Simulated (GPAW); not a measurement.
## Magnetic state of MnCd7Te8 (CdTe32 Mn2 d6p48) from several starts

Does MnCd7Te8 (CdTe32 Mn2 d6p48) prefer parallel or opposed moments, or none?

Program: GPAW 26.7.0. Level of theory: PBE with U = 4 eV on Mn d; plane waves with GPAW's PAW setups, scalar-relativistic. Results are calculated unless marked as measured.

## (1) Starting point

Symmetry: P-42m, No. 111, tetragonal system. The conventional cell has a = 6.481 Å, b = 6.481 Å, c = 12.962 Å, α = 90.00°, β = 90.00°, γ = 90.00°. Nearest to Mn lie 4 Te at 2.81 Å. Te has 3 Cd at 2.81 Å and 1 Mn at 2.81 Å nearest. Nearest to Cd lie 4 Te at 2.81 Å. Cd has 4 Te at 2.81 Å nearest. Te has 4 Cd at 2.81 Å nearest. Cd has 4 Te at 2.81 Å nearest. substitutional dopants on the host's lattice, its constants typed without a cited source, atoms not relaxed. Farther neighbours and most contacts between anions are not listed.

The cell is a made-up one and need not be a known phase.

## (2) Run 1 (ferro ++)

Parallel moments need no larger cell; this start tests for a ferromagnetic state only. A Hubbard term is added for the open shell, at a value in common use.

order1.py

```python
import json
import numpy as np
from ase import Atoms
from ase.parallel import paropen, parprint
from gpaw import GPAW

atoms = Atoms(['Mn', 'Te', 'Cd', 'Te', 'Cd', 'Te', 'Cd', 'Te', 'Mn', 'Te', 'Cd', 'Te', 'Cd', 'Te', 'Cd', 'Te', 'Cd', 'Te', 'Cd', 'Te', 'Cd', 'Te', 'Cd', 'Te', 'Cd', 'Te', 'Cd', 'Te', 'Cd', 'Te', 'Cd', 'Te'],
    cell=[[12.962, 0.0, 0.0],
         [0.0, 12.962, 0.0],
         [0.0, 0.0, 6.481]],
    scaled_positions=[[0.0, 0.0, 0.0],
         [0.125, 0.125, 0.25],
         [0.0, 0.25, 0.5],
         [0.125, 0.375, 0.75],
         [0.25, 0.0, 0.5],
         [0.375, 0.125, 0.75],
         [0.25, 0.25, 0.0],
         [0.375, 0.375, 0.25],
         [0.0, 0.5, 0.0],
         [0.125, 0.625, 0.25],
         [0.0, 0.75, 0.5],
         [0.125, 0.875, 0.75],
         [0.25, 0.5, 0.5],
         [0.375, 0.625, 0.75],
         [0.25, 0.75, 0.0],
         [0.375, 0.875, 0.25],
         [0.5, 0.0, 0.0],
         [0.625, 0.125, 0.25],
         [0.5, 0.25, 0.5],
         [0.625, 0.375, 0.75],
         [0.75, 0.0, 0.5],
         [0.875, 0.125, 0.75],
         [0.75, 0.25, 0.0],
         [0.875, 0.375, 0.25],
         [0.5, 0.5, 0.0],
         [0.625, 0.625, 0.25],
         [0.5, 0.75, 0.5],
         [0.625, 0.875, 0.75],
         [0.75, 0.5, 0.5],
         [0.875, 0.625, 0.75],
         [0.75, 0.75, 0.0],
         [0.875, 0.875, 0.25]],
    pbc=True,
    magmoms=[4.5, 0.0, 0.0, 0.0, 0.0, 0.0, 0.0, 0.0, 4.5, 0.0, 0.0, 0.0, 0.0, 0.0, 0.0, 0.0, 0.0, 0.0, 0.0, 0.0, 0.0, 0.0, 0.0, 0.0, 0.0, 0.0, 0.0, 0.0, 0.0, 0.0, 0.0, 0.0])
atoms.calc = GPAW(mode={'name': 'pw', 'ecut': 450},
    xc='PBE',
    kpts={'size': (2, 2, 4), 'gamma': True},
    occupations={'name': 'fermi-dirac', 'width': 0.05},
    convergence={'density': 1e-05, 'energy': 1e-05},
    maxiter=200,
    mixer={'name': 'pulay', 'beta': 0.05, 'nmaxold': 6, 'weight': 50},
    setups={'Mn': ':d,4.0'},
    symmetry={'tolerance': 1e-4},
    txt='order1.txt')
e = atoms.get_potential_energy(force_consistent=True)
res = {'free_energy': e, 'energy_sigma0': atoms.get_potential_energy(), 'fermi_energy': atoms.calc.get_fermi_level()}
res['moments'] = atoms.get_magnetic_moments().tolist()
res['total'] = atoms.get_magnetic_moment()
parprint('site moments (muB):', np.round(res['moments'], 3))
parprint(f"total moment: {res['total']:.3f} muB")
parprint(f'free energy: {e:.6f} eV')
atoms.calc.write('order1.gpw')
with paropen('results.json', 'w') as f:
    json.dump(res, f)
```

Command:

```sh
$ OMP_NUM_THREADS=1 mpirun -n 8 gpaw python order1.py > order1.log
```

Numbers of over 12 decimals in the logs are rounded to 6 here.

The log of the run:

```text
site moments (muB): [ 4.487e+00 -4.000e-03  7.000e-03 -4.000e-03  4.000e-03  3.000e-03
  4.000e-03  3.000e-03  4.487e+00 -4.000e-03  7.000e-03 -4.000e-03
  4.000e-03  3.000e-03  4.000e-03  3.000e-03  1.000e-03  3.000e-03
  0.000e+00  3.000e-03  4.000e-03 -4.000e-03  4.000e-03 -4.000e-03
  1.000e-03  3.000e-03  0.000e+00  3.000e-03  4.000e-03 -4.000e-03
  4.000e-03 -4.000e-03]
total moment: 10.000 muB
free energy: -95.294965 eV

--- order1.txt ---
Input parameters:
  mode=PW(ecut=450),
  convergence={'density': 1e-05, 'energy': 1e-05},
  kpts=MonkhorstPack(size=(2, 2, 4), gamma=True),
  maxiter=200,
  mixer=Pulay(name='pulay', nmaxold=6, beta=0.05, weight=50, sigma=0.015, g_ss=None),
  occupations=Occupations(name='fermi-dirac', width=0.05),
  setups={'Mn': ':d,4.0'},
  symmetry=Symmetry(tolerance=0.0001),
  xc=XC(name='PBE')

Diagonalizing LCAO Hamiltonian
Converting LCAO to pw mode
         .-------------------------------.
        /|                               |
       / |                               |
      /  |  Te              Te           |
     /   |                               |
    /    |        Te              Te     |
   /   Cd|             Cd                |
  /     Te          Te  Te          Te   |
 *       .---Cd--------------Cd----------.
 |      / Te  Te          Te  Te        /
 | Cd  /       Cd  Cd          Cd      /
 |    /         Te              Te    /
 |   Mn  Cd          Cd  Cd          /
 |  / Te              Te            /
 | /       Cd              Cd      /
 |/                               /
 Mn--------------Cd--------------*

Atoms  # Å, Bohr magnetons
|    | symbol |         x |         y |        z |    initial magnetic moments |
|----|--------|-----------|-----------|----------|-----------------------------|
|  0 |     Mn |  0.000000 |  0.000000 | 0.000000 | ( 0.0000,  0.0000,  4.5000) |
|  1 |     Te |  1.620250 |  1.620250 | 1.620250 | ( 0.0000,  0.0000,  0.0000) |
|  2 |     Cd |  0.000000 |  3.240500 | 3.240500 | ( 0.0000,  0.0000,  0.0000) |
|  3 |     Te |  1.620250 |  4.860750 | 4.860750 | ( 0.0000,  0.0000,  0.0000) |
|  4 |     Cd |  3.240500 |  0.000000 | 3.240500 | ( 0.0000,  0.0000,  0.0000) |
|  5 |     Te |  4.860750 |  1.620250 | 4.860750 | ( 0.0000,  0.0000,  0.0000) |
|  6 |     Cd |  3.240500 |  3.240500 | 0.000000 | ( 0.0000,  0.0000,  0.0000) |
|  7 |     Te |  4.860750 |  4.860750 | 1.620250 | ( 0.0000,  0.0000,  0.0000) |
|  8 |     Mn |  0.000000 |  6.481000 | 0.000000 | ( 0.0000,  0.0000,  4.5000) |
|  9 |     Te |  1.620250 |  8.101250 | 1.620250 | ( 0.0000,  0.0000,  0.0000) |
| 10 |     Cd |  0.000000 |  9.721500 | 3.240500 | ( 0.0000,  0.0000,  0.0000) |
| 11 |     Te |  1.620250 | 11.341750 | 4.860750 | ( 0.0000,  0.0000,  0.0000) |
| 12 |     Cd |  3.240500 |  6.481000 | 3.240500 | ( 0.0000,  0.0000,  0.0000) |
| 13 |     Te |  4.860750 |  8.101250 | 4.860750 | ( 0.0000,  0.0000,  0.0000) |
| 14 |     Cd |  3.240500 |  9.721500 | 0.000000 | ( 0.0000,  0.0000,  0.0000) |
| 15 |     Te |  4.860750 | 11.341750 | 1.620250 | ( 0.0000,  0.0000,  0.0000) |
| 16 |     Cd |  6.481000 |  0.000000 | 0.000000 | ( 0.0000,  0.0000,  0.0000) |
| 17 |     Te |  8.101250 |  1.620250 | 1.620250 | ( 0.0000,  0.0000,  0.0000) |
| 18 |     Cd |  6.481000 |  3.240500 | 3.240500 | ( 0.0000,  0.0000,  0.0000) |
| 19 |     Te |  8.101250 |  4.860750 | 4.860750 | ( 0.0000,  0.0000,  0.0000) |
| 20 |     Cd |  9.721500 |  0.000000 | 3.240500 | ( 0.0000,  0.0000,  0.0000) |
| 21 |     Te | 11.341750 |  1.620250 | 4.860750 | ( 0.0000,  0.0000,  0.0000) |
| 22 |     Cd |  9.721500 |  3.240500 | 0.000000 | ( 0.0000,  0.0000,  0.0000) |
| 23 |     Te | 11.341750 |  4.860750 | 1.620250 | ( 0.0000,  0.0000,  0.0000) |
| 24 |     Cd |  6.481000 |  6.481000 | 0.000000 | ( 0.0000,  0.0000,  0.0000) |
| 25 |     Te |  8.101250 |  8.101250 | 1.620250 | ( 0.0000,  0.0000,  0.0000) |
| 26 |     Cd |  6.481000 |  9.721500 | 3.240500 | ( 0.0000,  0.0000,  0.0000) |
| 27 |     Te |  8.101250 | 11.341750 | 4.860750 | ( 0.0000,  0.0000,  0.0000) |
| 28 |     Cd |  9.721500 |  6.481000 | 3.240500 | ( 0.0000,  0.0000,  0.0000) |
| 29 |     Te | 11.341750 |  8.101250 | 4.860750 | ( 0.0000,  0.0000,  0.0000) |
| 30 |     Cd |  9.721500 |  9.721500 | 0.000000 | ( 0.0000,  0.0000,  0.0000) |
| 31 |     Te | 11.341750 | 11.341750 | 1.620250 | ( 0.0000,  0.0000,  0.0000) |

Unit cell  # Å
| periodic |         x |         y |        z |   lengths |    angles |
|----------|-----------|-----------|----------|-----------|-----------|
|      yes | 12.962000 |  0.000000 | 0.000000 | 12.962000 | 90.000000 |
|      yes |  0.000000 | 12.962000 | 0.000000 | 12.962000 | 90.000000 |
|      yes |  0.000000 |  0.000000 | 6.481000 |  6.481000 | 90.000000 |

Number of symmetries: 4

BZ-sampling:
  Number of BZ points: 16
  Number of IBZ points: 12

  Monkhorst-Pack size: [2, 2, 4]
  Monkhorst-Pack shift: [0.25, 0.25, 0.125]

K-points  # in reciprocal-cell coordinates
|     |                                coordinates |     weight |
|-----|--------------------------------------------|------------|
|   0 | (  0.00000000,   0.00000000,   0.00000000) | 0.06250000 |
|   1 | (  0.00000000,   0.00000000,   0.25000000) | 0.12500000 |
|   2 | (  0.00000000,   0.00000000,   0.50000000) | 0.06250000 |
|   3 | (  0.00000000,   0.50000000,   0.00000000) | 0.06250000 |
|   4 | (  0.00000000,   0.50000000,   0.25000000) | 0.12500000 |
|   5 | (  0.00000000,   0.50000000,   0.50000000) | 0.06250000 |
|   6 | (  0.50000000,   0.00000000,   0.00000000) | 0.06250000 |
|   7 | (  0.50000000,   0.00000000,   0.25000000) | 0.12500000 |
|   8 | (  0.50000000,   0.00000000,   0.50000000) | 0.06250000 |
|   9 | (  0.50000000,   0.50000000,   0.00000000) | 0.06250000 |
| ... |                                            |            |
|  11 | (  0.50000000,   0.50000000,   0.50000000) | 0.06250000 |

Plane wave coefficients: 23680
Cutoff: 450.000000 eV

Spin-components: 2 (collinear spins)
Bands:           186
Projectors:      176
Spin-degeneracy: 1
Datatype:        complex128

Parallelization:
  kpt:    8
  domain: 1
  band:   1

Density:
  Valence electrons: 294.0
  Components: 2
  Grid points: [64 64 32]
  Charge: 0.0  # |e|

Potential:
  Grid points: [64 64 32]

species:
  Mn:
    name:    Manganese
    Z:       25.0
    valence: 15
    core:    10
    charge:  0.0  # [|e|]
    Hubbard: {U: 4.0,  # eV
              l: 2,
              scale: True}
    compensation charges:
      type: gauss
      rc: 0.38  # [Å]
      lmax: 2
    cutoffs:
      filter: 2.14  # [Å]
      core: 0.86  # [Å]
    projectors
    | kind |    occ | energy [eV] | rcut [Å] |
    |------|--------|-------------|----------|
    |   3s |  2.000 |     -85.859 |    1.275 |
    |   4s |  2.000 |      -5.106 |    1.275 |
    |   3p |  6.000 |     -54.597 |    1.281 |
    |   4p |  0.000 |      -1.371 |    1.281 |
    |   3d |  5.000 |      -6.771 |    1.138 |
    |    d |        |      20.441 |    1.138 |

    Using partial waves for Mn as LCAO basis

  Te:
    name:    Tellurium
    Z:       52.0
    valence: 6
    core:    46
    charge:  0.0  # [|e|]
    compensation charges:
      type: gauss
      rc: 0.36  # [Å]
      lmax: 2
    cutoffs:
      filter: 2.09  # [Å]
      core: 3.17  # [Å]
    projectors
    | kind |    occ | energy [eV] | rcut [Å] |
    |------|--------|-------------|----------|
    |   5s |  2.000 |     -15.089 |    1.180 |
    |   5p |  4.000 |      -5.955 |    1.196 |
    |    s |        |      12.123 |    1.180 |
    |    p |        |      21.256 |    1.196 |
    |    d |        |       0.000 |    1.238 |

    Using partial waves for Te as LCAO basis

  Cd:
    name:    Cadmium
    Z:       48.0
    valence: 12
    core:    36
    charge:  0.0  # [|e|]
    compensation charges:
      type: gauss
      rc: 0.38  # [Å]
      lmax: 2
    cutoffs:
      filter: 2.12  # [Å]
      core: 2.62  # [Å]
    projectors
    | kind |    occ | energy [eV] | rcut [Å] |
    |------|--------|-------------|----------|
    |   5s |  2.000 |      -5.655 |    1.191 |
    |   5p |  0.000 |      -1.186 |    1.228 |
    |   4d | 10.000 |     -11.739 |    1.164 |
    |    s |        |      21.556 |    1.191 |
    |    p |        |      26.026 |    1.228 |
    |    d |        |      15.473 |    1.164 |

    Using partial waves for Cd as LCAO basis

Reference energy: -5150102.767797  # eV

eigensolver:
  PPCG
  Converge bands: occupied
  niter=2

density mixing:
  Pulay-Mixer
  Linear mixing parameters: 0.05
  Old densities: 6
  Fourier metric: weight=50, sigma=0.015

occupation numbers:
  Fermi-Dirac:
    width: 0.0500  # eV

poisson solver:
  ecut: 3600.000000  # eV

xc functional:
  name: PBE with 2 nearest neighbor stencil

convergence criteria:
- Maximum integral of absolute [dens]ity change: 1e-05 electrons / valence electron
- Maximum [total energy] change in last 3 cyles: 1e-05 eV / valence electron
- Maximum integral of absolute [eigenst]ate change: 4e-08 eV^2 / valence electron
maximum number of iterations: 200

SCF iterations
|iter     |      energy | eigst |  dens |  magmom |
|---------|-------------|-------|-------|---------|
|iter:   1|       0s |  -98.454283 | -0.20 |       |  +9.0065|
|iter:   2|      31s |  -97.813311 | -1.50 | -1.20 |  +9.0562|
|iter:   3|      64s |  -95.337430 | -1.23 | -1.25 |  +9.3705|
|iter:   4|     100s |  -95.325819 | -2.54 | -1.49 |  +9.3970|
|iter:   5|     135s |  -95.236899 | -2.22 | -1.51 |  +9.6179|
|iter:   6|     172s |  -95.247596 | -3.30 | -1.70 |  +9.6798|
|iter:   7|     207s |  -95.308035 | -2.78 | -1.77 |  +9.9435|
|iter:   8|     243s |  -95.293160 | -3.37 | -2.31 |  +9.9557|
|iter:   9|     278s |  -95.293689 | -4.03 | -2.54 |  +9.9761|
|iter:  10|     314s |  -95.293914c| -4.97 | -2.72 |  +9.9806|
|iter:  11|     347s |  -95.294816c| -4.45 | -2.77 | +10.0002|
|iter:  12|     379s |  -95.294693c| -5.21 | -3.28 |  +9.9993|
|iter:  13|     411s |  -95.294722c| -6.43 | -3.37 |  +9.9996|
|iter:  14|     446s |  -95.294816c| -6.47 | -3.39 | +10.0011|
|iter:  15|     481s |  -95.294902c| -6.25 | -3.46 | +10.0021|
|iter:  16|     517s |  -95.294916c| -6.53 | -3.61 | +10.0006|
|iter:  17|     552s |  -95.294921c| -7.53c| -3.81 | +10.0002|
|iter:  18|     588s |  -95.294937c| -6.96 | -3.90 | +10.0001|
|iter:  19|     623s |  -95.294939c| -7.76c| -4.15 | +10.0000|
|iter:  20|     641s |  -95.294941c| -7.61c| -4.24 |  +9.9999|
|iter:  21|     677s |  -95.294944c| -7.44c| -4.30 | +10.0000|
|iter:  22|     695s |  -95.294944c| -7.96c| -4.61 | +10.0000|
|iter:  23|     712s |  -95.294945c| -8.04c| -4.60 |  +9.9999|
|iter:  24|     730s |  -95.294945c| -8.20c| -4.72 |  +9.9999|
|iter:  25|     748s |  -95.294945c| -7.71c| -4.78 | +10.0000|
|iter:  26|     766s |  -95.294945c| -7.95c| -5.30c| +10.0000|

Converged in 26 steps
Energy contributions relative to reference atoms: (reference = -5150102.767797)

Energy contributions:
  Kinetic:         328.686418
  Coulomb:        -299.119316
  Zero:              4.681169
  External:          0.000000
  Xc:             -129.543197
  Entropy:          -0.000040
  Spinorbit:         0.000000
  ----------------------------
  Free energy:     -95.294965
  Extrapolated:    -95.294945

dipole moment: (-142.509136, -156.707527, -156.705845)  # |e|*Ang

Total magnetic moment: (0.000000, 0.000000, 9.999979)

Local magnetic moments
|        x |        y |         z |
|----------|----------|-----------|
| 0.000000 | 0.000000 |  4.486948 |  # Mn   0
| 0.000000 | 0.000000 | -0.004432 |  # Te   1
| 0.000000 | 0.000000 |  0.007276 |  # Cd   2
| 0.000000 | 0.000000 | -0.004432 |  # Te   3
| 0.000000 | 0.000000 |  0.003842 |  # Cd   4
| 0.000000 | 0.000000 |  0.002825 |  # Te   5
| 0.000000 | 0.000000 |  0.003842 |  # Cd   6
| 0.000000 | 0.000000 |  0.002825 |  # Te   7
| 0.000000 | 0.000000 |  4.486948 |  # Mn   8
| 0.000000 | 0.000000 | -0.004432 |  # Te   9
| 0.000000 | 0.000000 |  0.007276 |  # Cd  10
| 0.000000 | 0.000000 | -0.004432 |  # Te  11
| 0.000000 | 0.000000 |  0.003842 |  # Cd  12
| 0.000000 | 0.000000 |  0.002825 |  # Te  13
| 0.000000 | 0.000000 |  0.003842 |  # Cd  14
| 0.000000 | 0.000000 |  0.002825 |  # Te  15
[...]
| 0.000000 | 0.000000 |  0.003842 |  # Cd  22
| 0.000000 | 0.000000 | -0.004432 |  # Te  23
| 0.000000 | 0.000000 |  0.000863 |  # Cd  24
| 0.000000 | 0.000000 |  0.002825 |  # Te  25
| 0.000000 | 0.000000 |  0.000453 |  # Cd  26
| 0.000000 | 0.000000 |  0.002825 |  # Te  27
| 0.000000 | 0.000000 |  0.003842 |  # Cd  28
| 0.000000 | 0.000000 | -0.004432 |  # Te  29
| 0.000000 | 0.000000 |  0.003842 |  # Cd  30
| 0.000000 | 0.000000 | -0.004432 |  # Te  31

Fermi level: 4.121
Eigenvalues  # (at kpt = [0.000, 0.000, 0.000])
| band index |      eig [eV] | occ [0-1] |      eig [eV] | occ [0-1] |
|------------|---------------|-----------|---------------|-----------|
|          0 |       -77.903 |     1.000 |       -72.876 |     1.000 |
|        ... |               |           |               |           |
|        139 |         2.572 |     1.000 |         3.470 |     1.000 |
|        140 |         2.572 |     1.000 |         3.488 |     1.000 |
|        141 |         2.612 |     1.000 |         3.488 |     1.000 |
|        142 |         2.624 |     1.000 |         4.591 |     0.000 |
|        143 |         2.624 |     1.000 |         5.745 |     0.000 |
|        144 |         2.627 |     1.000 |         5.880 |     0.000 |
|        145 |         2.848 |     1.000 |         6.072 |     0.000 |
|        146 |         2.861 |     1.000 |         6.101 |     0.000 |
|        147 |         2.905 |     1.000 |         6.101 |     0.000 |
|        148 |         2.915 |     1.000 |         6.168 |     0.000 |
|        149 |         3.696 |     1.000 |         6.411 |     0.000 |
|        150 |         3.697 |     1.000 |         6.418 |     0.000 |
|        151 |         3.697 |     1.000 |         6.446 |     0.000 |
|        152 |         4.491 |     0.001 |         6.536 |     0.000 |
|        153 |         6.262 |     0.000 |         6.694 |     0.000 |
|        154 |         6.262 |     0.000 |         6.734 |     0.000 |
|        ... |               |           |               |           |
|        185 |         8.923 |     0.000 |         9.283 |     0.000 |

Gap: 0.795 eV
Transition (v -> c):
  (s=0, k=0, n=151, [0.00, 0.00, 0.00]) -> (s=0, k=0, n=152, [0.00, 0.00, 0.00])
No difference between direct/indirect transitions
```

Wall time 14 min (8 MPI ranks of Arm Neoverse V2, shared host); peak memory 7.2 GiB; 1.8 h of CPU time.

Spin moment in the augmentation sphere by element, in μB:

```
element  atoms  mean  spread (r.m.s.)  least  largest
     Mn      2  4.49             0.00   4.49     4.49
     Te     16  0.00             0.00   0.00     0.00
     Cd     14  0.00             0.00   0.00     0.01
```

The atoms farthest from the mean of their element:

```
atom        x, y, z (Å)  spin moment in the augmentation sphere (μB)
 Cd3   0.00, 3.24, 3.24                                         0.01
Cd11   0.00, 9.72, 3.24                                         0.01
Te16  4.86, 11.34, 1.62                                         0.00
Te30  11.34, 8.10, 4.86                                         0.00
Te28  8.10, 11.34, 4.86                                         0.00
Te26   8.10, 8.10, 1.62                                         0.00
Te24  11.34, 4.86, 1.62                                         0.00
Te22  11.34, 1.62, 4.86                                         0.00
```

Read from the output:

| Item | Value |
| --- | --- |
| magnetization | 10.000 μB |
| final state | ferromagnetic |

After 26 cycles the largest moment stands at 4.49 μB.

(Part 1 of 2 ends here.)

[Logs and program files are shortened in this print: banners, set-up blocks, solver, clock and traceback lines can be left out without a mark of their own.]

[Logs are printed without paths, hosts, clocks, repeated set-up lines and the standing remarks that a program may print on its own settings, such as how far it seeks lower states.]

[Hosts, paths, dates, database ids (printed as entryN), source tags and the programs' standing remarks are cut or masked in the printed files.]

[Where a cell is said to come from a database of computed structures, the database is the Materials Project.]
